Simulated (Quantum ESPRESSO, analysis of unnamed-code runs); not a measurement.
# SiC (F-43m):B_Si (−1), modes by finite differences (Quantum ESPRESSO)

Aim: the highest vibrational modes at B_Si in SiC (F-43m), charge −1, from forces under small displacements. Model: a cell of 54 host atoms with 1 Si taken out and 1 B put in.

Program: Quantum ESPRESSO 7.5. Level of theory: Quantum ESPRESSO plane-wave DFT, PBE, PseudoDojo 0.4.1 SR PBE standard potentials; relaxation and finite-displacement force constants of a defect supercell. Results are calculated unless marked as measured.

**1. Starting point**

The cell holds 54 atoms: 26 Si, 27 C and 1 B. Its edges and angles: a = 9.290 Å, b = 9.290 Å, c = 9.290 Å, α = 60.0°, β = 60.0°, γ = 60.0°. It derives from SiC. Nearest the centre at fractional (0.333, 0.667, 0.667): B35 at 0.04 Å, C18 at 1.88 Å, C36 at 1.90 Å, C30 at 1.90 Å, C34 at 1.91 Å, Si17 at 3.07 Å, Si25 at 3.08 Å, Si47 at 3.09 Å. The cell carries charge −1.

The host's cell was relaxed beforehand at this level; the supercell's shortest repeat is 9.3 Å, and it is sampled at the zone centre.

**2. Relaxation**

Harmonic modes want a structure without forces; the start is slightly displaced and has no symmetry.

Input file pw.in:

```
&CONTROL
  calculation = 'relax'
  prefix = 'pwscf'
  outdir = './tmp'
  pseudo_dir = './pseudo'
  tprnfor = .true.
  disk_io = 'low'
  nstep = 90
  forc_conv_thr = 0.00047
  etot_conv_thr = 0.0001
/
&SYSTEM
  ibrav = 0
  nat = 54
  ntyp = 3
  ecutwfc = 82
  nbnd = 116
  occupations = 'smearing'
  smearing = 'fd'
  degauss = 0.00073499
  tot_charge = -1
  nosym = .true.
/
&ELECTRONS
  conv_thr = 5d-08
  electron_maxstep = 100
  mixing_beta = 0.5
/
&IONS
  ion_dynamics = 'bfgs'
/
ATOMIC_SPECIES
Si    28.0850 Si.upf
C     12.0110 C.upf
B     10.8100 B.upf
CELL_PARAMETERS angstrom
   0.0000000000    6.5692129837    6.5692129837
   6.5692129837    0.0000000000    6.5692129837
   6.5692129837    6.5692129837    0.0000000000
ATOMIC_POSITIONS crystal
Si     0.0000266899   -0.0006526504    0.0006554593
C      0.0826988675    0.0817034947    0.0829296137
Si     0.0008994972   -0.0020233910    0.3354940549
C      0.0850084244    0.0824731505    0.4161100705
Si    -0.0012160522    0.0011492592    0.6657581081
C      0.0804823828    0.0851393739    0.7497815999
Si    -0.0014043349    0.3305322900   -0.0015401679
C      0.0824644039    0.4181549953    0.0813082026
Si    -0.0032657357    0.3308523539    0.3361722349
C      0.0840223439    0.4162363834    0.4158669101
Si     0.0000843291    0.3310146748    0.6654914460
C      0.0845460370    0.4136100556    0.7512097295
Si     0.0003805378    0.6649535482    0.0016388591
C      0.0836597969    0.7498191743    0.0832591012
Si     0.0030369157    0.6667324592    0.3304702746
C      0.0862171050    0.7473887587    0.4157451910
Si     0.0038864777    0.6645207164    0.6673478972
C      0.0854460233    0.7492041107    0.7480574588
Si     0.3342525931   -0.0010711440    0.0006400829
C      0.4167758268    0.0816813806    0.0865088649
Si     0.3327177599    0.0009061754    0.3328910002
C      0.4171366967    0.0824153137    0.4148738718
Si     0.3321036545   -0.0017924361    0.6705113209
C      0.4160377397    0.0794128117    0.7521060523
Si     0.3351861785    0.3343507292   -0.0020749880
C      0.4150852064    0.4174065286    0.0841676415
Si     0.3348697044    0.3308196193    0.3352757566
C      0.4172780401    0.4157795285    0.4168603875
Si     0.3322734982    0.3343668606    0.6651826648
C      0.4192500783    0.4155745033    0.7500792995
Si     0.3337359559    0.6654879933    0.0011235444
C      0.4161253420    0.7518734074    0.0838623287
Si     0.3332755287    0.6628696623    0.3341827398
C      0.4176153242    0.7469964671    0.4150227732
B      0.3347592811    0.6633415800    0.6703663480
C      0.4181763918    0.7496160108    0.7489592898
Si     0.6674349536    0.0008357020   -0.0012385038
C      0.7481358900    0.0850166425    0.0828371702
Si     0.6657191418    0.0015408359    0.3318730707
C      0.7523093738    0.0814640714    0.4165768892
Si     0.6657545201    0.0006413154    0.6662292718
C      0.7514033400    0.0827584939    0.7460132284
Si     0.6680698931    0.3279431077    0.0005299013
C      0.7490601106    0.4193852876    0.0823426329
Si     0.6661887128    0.3366635666    0.3303021112
C      0.7479661624    0.4180750497    0.4185502468
Si     0.6669901088    0.3355183806    0.6641165826
C      0.7496556724    0.4151995983    0.7502274406
Si     0.6673578651    0.6688458334   -0.0036087286
C      0.7512939150    0.7487365101    0.0842449830
Si     0.6664468769    0.6656072369    0.3328071770
C      0.7492200577    0.7500951075    0.4165897328
Si     0.6692078230    0.6679023498    0.6622831756
C      0.7499480140    0.7508222297    0.7476450908
K_POINTS gamma
```

Command:

```sh
> OMP_NUM_THREADS=1 mpirun -n 4 pw.x -in pw.in > pw.out
```

What it wrote:

```text
[shortened: banners, details of potentials and solvers, and blank lines are left out]
     gamma-point specific algorithms are used
     bravais-lattice index     =            0
     lattice parameter (alat)  =      17.5561  a.u.
     unit-cell volume          =    3826.1908 (a.u.)^3
     number of atoms/cell      =           54
     number of atomic types    =            3
     number of electrons       =       216.00
     number of Kohn-Sham states=          116
     kinetic-energy cutoff     =      82.0000  Ry
     charge density cutoff     =     328.0000  Ry
     scf convergence threshold =      5.0E-08
     mixing beta               =       0.5000
     number of iterations used =            8  plain     mixing
     energy convergence thresh.=      1.0E-04
     force convergence thresh. =      4.7E-04
     Exchange-correlation= PBE
                           (   1   4   3   4   0   0   0)
     nstep                     =           90
     crystal axes: (cart. coord. in units of alat)
               a(1) = (   0.000000   0.707107   0.707107 )
               a(2) = (   0.707107   0.000000   0.707107 )
               a(3) = (   0.707107   0.707107   0.000000 )
     PseudoPot. # 1 for Si read from file:
     Si.upf
     Pseudo is Norm-conserving + core correction, Zval =  4.0
     PseudoPot. # 2 for C  read from file:
     C.upf
     Pseudo is Norm-conserving + core correction, Zval =  4.0
     PseudoPot. # 3 for B  read from file:
     B.upf
     Pseudo is Norm-conserving + core correction, Zval =  3.0
     atomic species   valence    mass     pseudopotential
     Si                4.00    28.08500     Si( 1.00)
     C                 4.00    12.01100     C ( 1.00)
     B                 3.00    10.81000     B ( 1.00)
     No symmetry found
     site n.     atom                  positions (alat units)
         1        Si     tau(   1) = (   0.0000020   0.0004824  -0.0004426  )
         2        C      tau(   2) = (   0.1164132   0.1171170   0.1162500  )
         3        Si     tau(   3) = (   0.2357994   0.2378662  -0.0007947  )
         4        C      tau(   4) = (   0.3525516   0.3543443   0.1184274  )
[...]
number of k points=     1  Fermi-Dirac smearing, width (Ry)=  0.0007
                       cart. coord. in units 2pi/alat
        k(    1) = (   0.0000000   0.0000000   0.0000000), wk =   2.0000000
     Dense  grid:   191772 G-vectors     FFT dimensions: ( 108, 108, 108)
     starting charge     214.9826, renormalised to     216.0000
     Self-consistent Calculation
     iteration #  1     ecut=    82.00 Ry     beta= 0.50
     total energy              =    -547.34394947 Ry
     estimated scf accuracy    <      11.72698223 Ry
     iteration #  2     ecut=    82.00 Ry     beta= 0.50
     total energy              =    -550.06842413 Ry
     estimated scf accuracy    <       0.42661360 Ry
     iteration #  3     ecut=    82.00 Ry     beta= 0.50
     total energy              =    -550.07231198 Ry
     estimated scf accuracy    <       0.13082349 Ry
[...]
c_bands:  1 eigenvalues not converged
[...]
c_bands:  1 eigenvalues not converged
[...]
c_bands:  1 eigenvalues not converged
[...]
c_bands:  1 eigenvalues not converged
[...]
[... 63 further cycles ...]
[...]
estimated scf accuracy    <       0.00000022 Ry
     iteration #  4     ecut=    82.00 Ry     beta= 0.50
     total energy              =    -550.15268525 Ry
     estimated scf accuracy    <       0.00000004 Ry
     iteration #  5     ecut=    82.00 Ry     beta= 0.50
     total energy              =    -550.15268525 Ry
     estimated scf accuracy    <          3.7E-09 Ry
     iteration #  6     ecut=    82.00 Ry     beta= 0.50
     End of self-consistent calculation
          k = 0.0000 0.0000 0.0000 ( 23928 PWs)   bands (ev):
    -6.0174  -4.0558  -4.0233  -4.0231  -4.0227  -3.9493  -3.9486  -3.9482
    -3.8199  -3.2870  -3.2866  -3.2484  -3.2481  -3.2477  -3.0694  -1.4866
    -1.4863  -1.4857  -1.4680  -1.4674  -1.4670  -1.4167  -1.4162  -1.3227
    -1.2006  -1.1985  -1.1981   2.1720   2.1726   2.1733   2.1919   2.1930
[...]
the Fermi energy is    10.6637 ev
!    total energy              =    -550.15268525 Ry
     estimated scf accuracy    <          1.7E-10 Ry
     smearing contrib. (-TS)   =       0.00000000 Ry
     internal energy E=F+TS    =    -550.15268525 Ry
     The total energy is F=E-TS. E is the sum of the following terms:
     one-electron contribution =     146.03439310 Ry
     hartree contribution      =      65.11074085 Ry
     xc contribution           =    -203.65575488 Ry
     ewald contribution        =    -557.64206432 Ry
     convergence has been achieved in   6 iterations
     Forces acting on atoms (cartesian axes, Ry/au):
     atom    1 type  1   force =    -0.00018138    0.00021060   -0.00004368
     atom    2 type  2   force =     0.00016099    0.00007573   -0.00002977
     atom    3 type  1   force =     0.00020967    0.00022070    0.00004311
     atom    4 type  2   force =    -0.00001044   -0.00007599    0.00039433
[...]
Total force =     0.002616     Total SCF correction =     0.000021
     Energy error            =      1.9E-05 Ry
     Gradient error          =      7.0E-04 Ry/Bohr
     number of scf cycles    =  10
     number of bfgs steps    =   9
     energy             old  =    -550.1526666024 Ry
     energy             new  =    -550.1526852532 Ry
     CASE: energy            _new < energy            _old
     new trust radius        =       0.0017438162 bohr
     new conv_thr            =       0.0000000005 Ry
ATOMIC_POSITIONS (crystal)
Si               0.0005729993       -0.0009112270       -0.0005963984
C                0.0836200562        0.0827449505        0.0830295602
Si               0.0005932298       -0.0009370477        0.3333280905
C                0.0835262564        0.0828041369        0.4164268426
[...]
Self-consistent Calculation
     iteration #  1     ecut=    82.00 Ry     beta= 0.50
     total energy              =    -550.15269289 Ry
     estimated scf accuracy    <       0.00000670 Ry
     iteration #  2     ecut=    82.00 Ry     beta= 0.50
     total energy              =    -550.15269392 Ry
     estimated scf accuracy    <       0.00000077 Ry
     iteration #  3     ecut=    82.00 Ry     beta= 0.50
     total energy              =    -550.15269408 Ry
     estimated scf accuracy    <       0.00000013 Ry
     iteration #  4     ecut=    82.00 Ry     beta= 0.50
     total energy              =    -550.15269411 Ry
     estimated scf accuracy    <       0.00000002 Ry
     iteration #  5     ecut=    82.00 Ry     beta= 0.50
     total energy              =    -550.15269411 Ry
     estimated scf accuracy    <          2.5E-09 Ry
     iteration #  6     ecut=    82.00 Ry     beta= 0.50
     End of self-consistent calculation
          k = 0.0000 0.0000 0.0000 ( 23928 PWs)   bands (ev):
    -6.0175  -4.0566  -4.0230  -4.0229  -4.0227  -3.9491  -3.9486  -3.9484
    -3.8198  -3.2868  -3.2866  -3.2484  -3.2481  -3.2477  -3.0694  -1.4869
    -1.4866  -1.4860  -1.4674  -1.4671  -1.4668  -1.4169  -1.4166  -1.3227
    -1.2000  -1.1986  -1.1982   2.1725   2.1728   2.1732   2.1921   2.1927
[...]
the Fermi energy is    10.6634 ev
!    total energy              =    -550.15269411 Ry
     estimated scf accuracy    <          1.4E-10 Ry
     smearing contrib. (-TS)   =       0.00000000 Ry
     internal energy E=F+TS    =    -550.15269411 Ry
     The total energy is F=E-TS. E is the sum of the following terms:
     one-electron contribution =     146.03508144 Ry
     hartree contribution      =      65.11030420 Ry
     xc contribution           =    -203.65576125 Ry
     ewald contribution        =    -557.64231851 Ry
     convergence has been achieved in   6 iterations
     Forces acting on atoms (cartesian axes, Ry/au):
     atom    1 type  1   force =    -0.00004540    0.00014023    0.00001506
     atom    2 type  2   force =     0.00004816   -0.00002647   -0.00007979
     atom    3 type  1   force =     0.00016088    0.00023046    0.00000755
     atom    4 type  2   force =     0.00000726   -0.00000066    0.00032228
[...]
Total force =     0.001828     Total SCF correction =     0.000021
     Energy error            =      8.9E-06 Ry
     Gradient error          =      3.3E-04 Ry/Bohr
     bfgs converged in  11 scf cycles and  10 bfgs steps
     (criteria: energy <  1.0E-04 Ry, force <  4.7E-04 Ry/Bohr)
     End of BFGS Geometry Optimization
     Final energy             =    -550.1526941093 Ry
Begin final coordinates
ATOMIC_POSITIONS (crystal)
Si               0.0005729993       -0.0009112270       -0.0005963984
C                0.0836200562        0.0827449505        0.0830295602
Si               0.0005932298       -0.0009370477        0.3333280905
C                0.0835262564        0.0828041369        0.4164268426
[...]
End final coordinates
   JOB DONE.
```

Run time: 4.9 min. Hardware: 4 MPI ranks of Arm Neoverse V1, shared host; peak memory 0.81 GiB; 20 min of CPU time.

Relaxation path:

```csv
step,energy less that of the first step (eV)
0,0.0000
1,-0.5434
2,-0.7474
3,-0.7983
4,-0.8124
5,-0.8149
6,-0.8158
7,-0.8166
8,-0.8170
9,-0.8173
10,-0.8174
```

The atoms that moved most (Å):

```csv
atom,dx,dy,dz,length
C34,0.084,0.065,-0.047,0.116
C30,0.059,-0.076,0.047,0.108
C36,-0.055,-0.061,-0.068,0.107
C18,-0.047,0.057,0.048,0.089
Si53,0.022,-0.015,-0.053,0.060
Si33,0.041,0.023,0.031,0.056
Si5,-0.034,0.041,-0.009,0.054
Si13,-0.032,-0.020,0.034,0.051
```

First to last step the energy falls by 0.817 eV; the largest move, 0.12 Å, is that of C34.

**3. Displaced atoms**

Forces at +u and −u give one row of force constants by a central difference; the threshold is tighter, since small differences of forces are read.

5 atoms, the light atom and those nearest to it (C18, C30, C34, B35 and C36) are moved by ±0.015 Å along x, y and z, one at a time: 30 runs. The first:

Input file pw.in:

```
&CONTROL
  calculation = 'scf'
  prefix = 'pwscf'
  outdir = './tmp'
  pseudo_dir = './pseudo'
  tprnfor = .true.
  disk_io = 'low'
/
&SYSTEM
  ibrav = 0
  nat = 54
  ntyp = 3
  ecutwfc = 82
  nbnd = 116
  occupations = 'smearing'
  smearing = 'fd'
  degauss = 0.00073499
  tot_charge = -1
  nosym = .true.
/
&ELECTRONS
  conv_thr = 1d-09
  electron_maxstep = 100
  mixing_beta = 0.5
  startingpot = 'file'
  startingwfc = 'file'
/
ATOMIC_SPECIES
Si    28.0850 Si.upf
C     12.0110 C.upf
B     10.8100 B.upf
CELL_PARAMETERS angstrom
   0.0000000000    6.5692129837    6.5692129837
   6.5692129837    0.0000000000    6.5692129837
   6.5692129837    6.5692129837    0.0000000000
ATOMIC_POSITIONS crystal
Si     0.0005729993   -0.0009112270   -0.0005963984
C      0.0836200562    0.0827449505    0.0830295602
[... 15 atom lines left out ...]
C      0.0959298287    0.7460483082    0.7463211292
[... 4 atom lines left out ...]
Si     0.3342085811   -0.0052488134    0.6669368184
[... 6 atom lines left out ...]
C      0.4124731767    0.4294751533    0.7452222066
[... 3 atom lines left out ...]
C      0.4125942050    0.7448901852    0.4298657156
B      0.3336907564    0.6660785484    0.6662837544
C      0.4125105819    0.7449106341    0.7452903517
[... 17 atom lines left out ...]
C      0.7503808615    0.7493896351    0.7496208119
K_POINTS gamma
```

What it wrote:

```text
[shortened: banners, details of potentials and solvers, and blank lines are left out]
[banner, memory and clock lines left out]
     gamma-point specific algorithms are used
     bravais-lattice index     =            0
     lattice parameter (alat)  =      17.5561  a.u.
     unit-cell volume          =    3826.1908 (a.u.)^3
     number of atoms/cell      =           54
     number of atomic types    =            3
     number of electrons       =       216.00
     number of Kohn-Sham states=          116
     kinetic-energy cutoff     =      82.0000  Ry
     charge density cutoff     =     328.0000  Ry
     scf convergence threshold =      1.0E-09
     mixing beta               =       0.5000
     number of iterations used =            8  plain     mixing
     Exchange-correlation= PBE
                           (   1   4   3   4   0   0   0)
     crystal axes: (cart. coord. in units of alat)
               a(1) = (   0.000000   0.707107   0.707107 )
[...]
The initial density is read from file :
     ./tmp/pwscf.save/charge-density
     Self-consistent Calculation
     iteration #  1     ecut=    82.00 Ry     beta= 0.50
     total energy              =    -550.15030759 Ry
     estimated scf accuracy    <       0.00833091 Ry
     iteration #  2     ecut=    82.00 Ry     beta= 0.50
[...]
total energy              =    -550.15252241 Ry
     estimated scf accuracy    <          5.1E-09 Ry
     iteration # 11     ecut=    82.00 Ry     beta= 0.50
[...]
k = 0.0000 0.0000 0.0000 ( 23928 PWs)   bands (ev):
    -6.0176  -4.0562  -4.0235  -4.0232  -4.0226  -3.9499  -3.9488  -3.9486
[...]
the Fermi energy is    10.6620 ev
!    total energy              =    -550.15252241 Ry
     estimated scf accuracy    <          7.6E-10 Ry
[...]
convergence has been achieved in  11 iterations
     Forces acting on atoms (cartesian axes, Ry/au):
     atom    1 type  1   force =    -0.00029776    0.00006326   -0.00006158
[...]
Total force =     0.014329     Total SCF correction =     0.000056
```

Run time: 36 s. Hardware: 4 MPI ranks; peak memory 0.86 GiB; 2.4 min of CPU time.

Force on B35 when it is itself moved (eV/Å):

```csv
move,Fx,Fy,Fz
−x,0.2280,0.0072,-0.0065
+x,-0.2153,0.0068,-0.0058
−y,0.0066,0.2287,-0.0066
+y,0.0062,-0.2148,-0.0058
−z,0.0060,0.0066,0.2155
+z,0.0067,0.0074,-0.2278
```

The 30 runs took 18 min together.

**4. The modes**

The force constants among the moved atoms are symmetrised, corrected on the diagonal by the sum over all atoms, weighted by the masses and diagonalised.

Frequencies (cm⁻¹): 500, 500, 500, 593, 593, 595, 686, 686, 686, 687, 745, 745, 806, 806, 806.

The highest, neighbours within 1.3 cm⁻¹ together:

```csv
mode (cm⁻¹),modes,mostly on,share
806,3,4 C atoms,0.76
745,2,4 C atoms,1.00
686,4,4 C atoms,1.00
595,1,4 C atoms,0.76
593,2,3 C atoms,0.73
```

With one mass changed (modes that lie mostly on that atom and can be followed):

```csv
atom,new mass (u),mode (cm⁻¹),with the new mass (cm⁻¹),old over new
B35,10.013,500,509,0.982
B35,10.013,500,509,0.982
B35,10.013,500,509,0.982
```

**5. Results**

```yaml
atoms_displaced: 5
highest_modes: 806 (3 modes), 745 (2 modes), 686 (4 modes), 595 cm⁻¹
highest_mode_lies_on: 4 C atoms, share 0.76
```

What this shows: The highest mode lies at 806 cm⁻¹, with a share of 0.76 on 4 C atoms. In the relaxed cell the nearest neighbours of B35 are C34 at 1.79 Å, C30 at 1.79 Å and C18 at 1.79 Å. A mass of 10.01 u on B35 moves the 500 cm⁻¹ mode to 509 cm⁻¹, a ratio of 0.982 against 0.962 for the atom alone on a fixed wall. The host's spectrum isn't part of this session; modes inside it are discrete here only because the other atoms are held. The runs told in this session's steps took 23 min of wall time together, on 4 MPI ranks. Limits: harmonic modes at zero temperature, one cell at the zone centre, and PBE's own bond lengths, which move frequencies by a few per cent; hydrogen in a bridge or a short hydrogen bond is strongly anharmonic, and modes on the outer displaced atoms depend on the cut.

[Logs are printed without paths, hosts, clocks, repeated set-up lines and the standing remarks that a program may print on its own settings, such as how far it seeks lower states.]

[Hosts, paths, dates, database ids (printed as entryN), source tags and the programs' standing remarks are cut or masked in the printed files.]
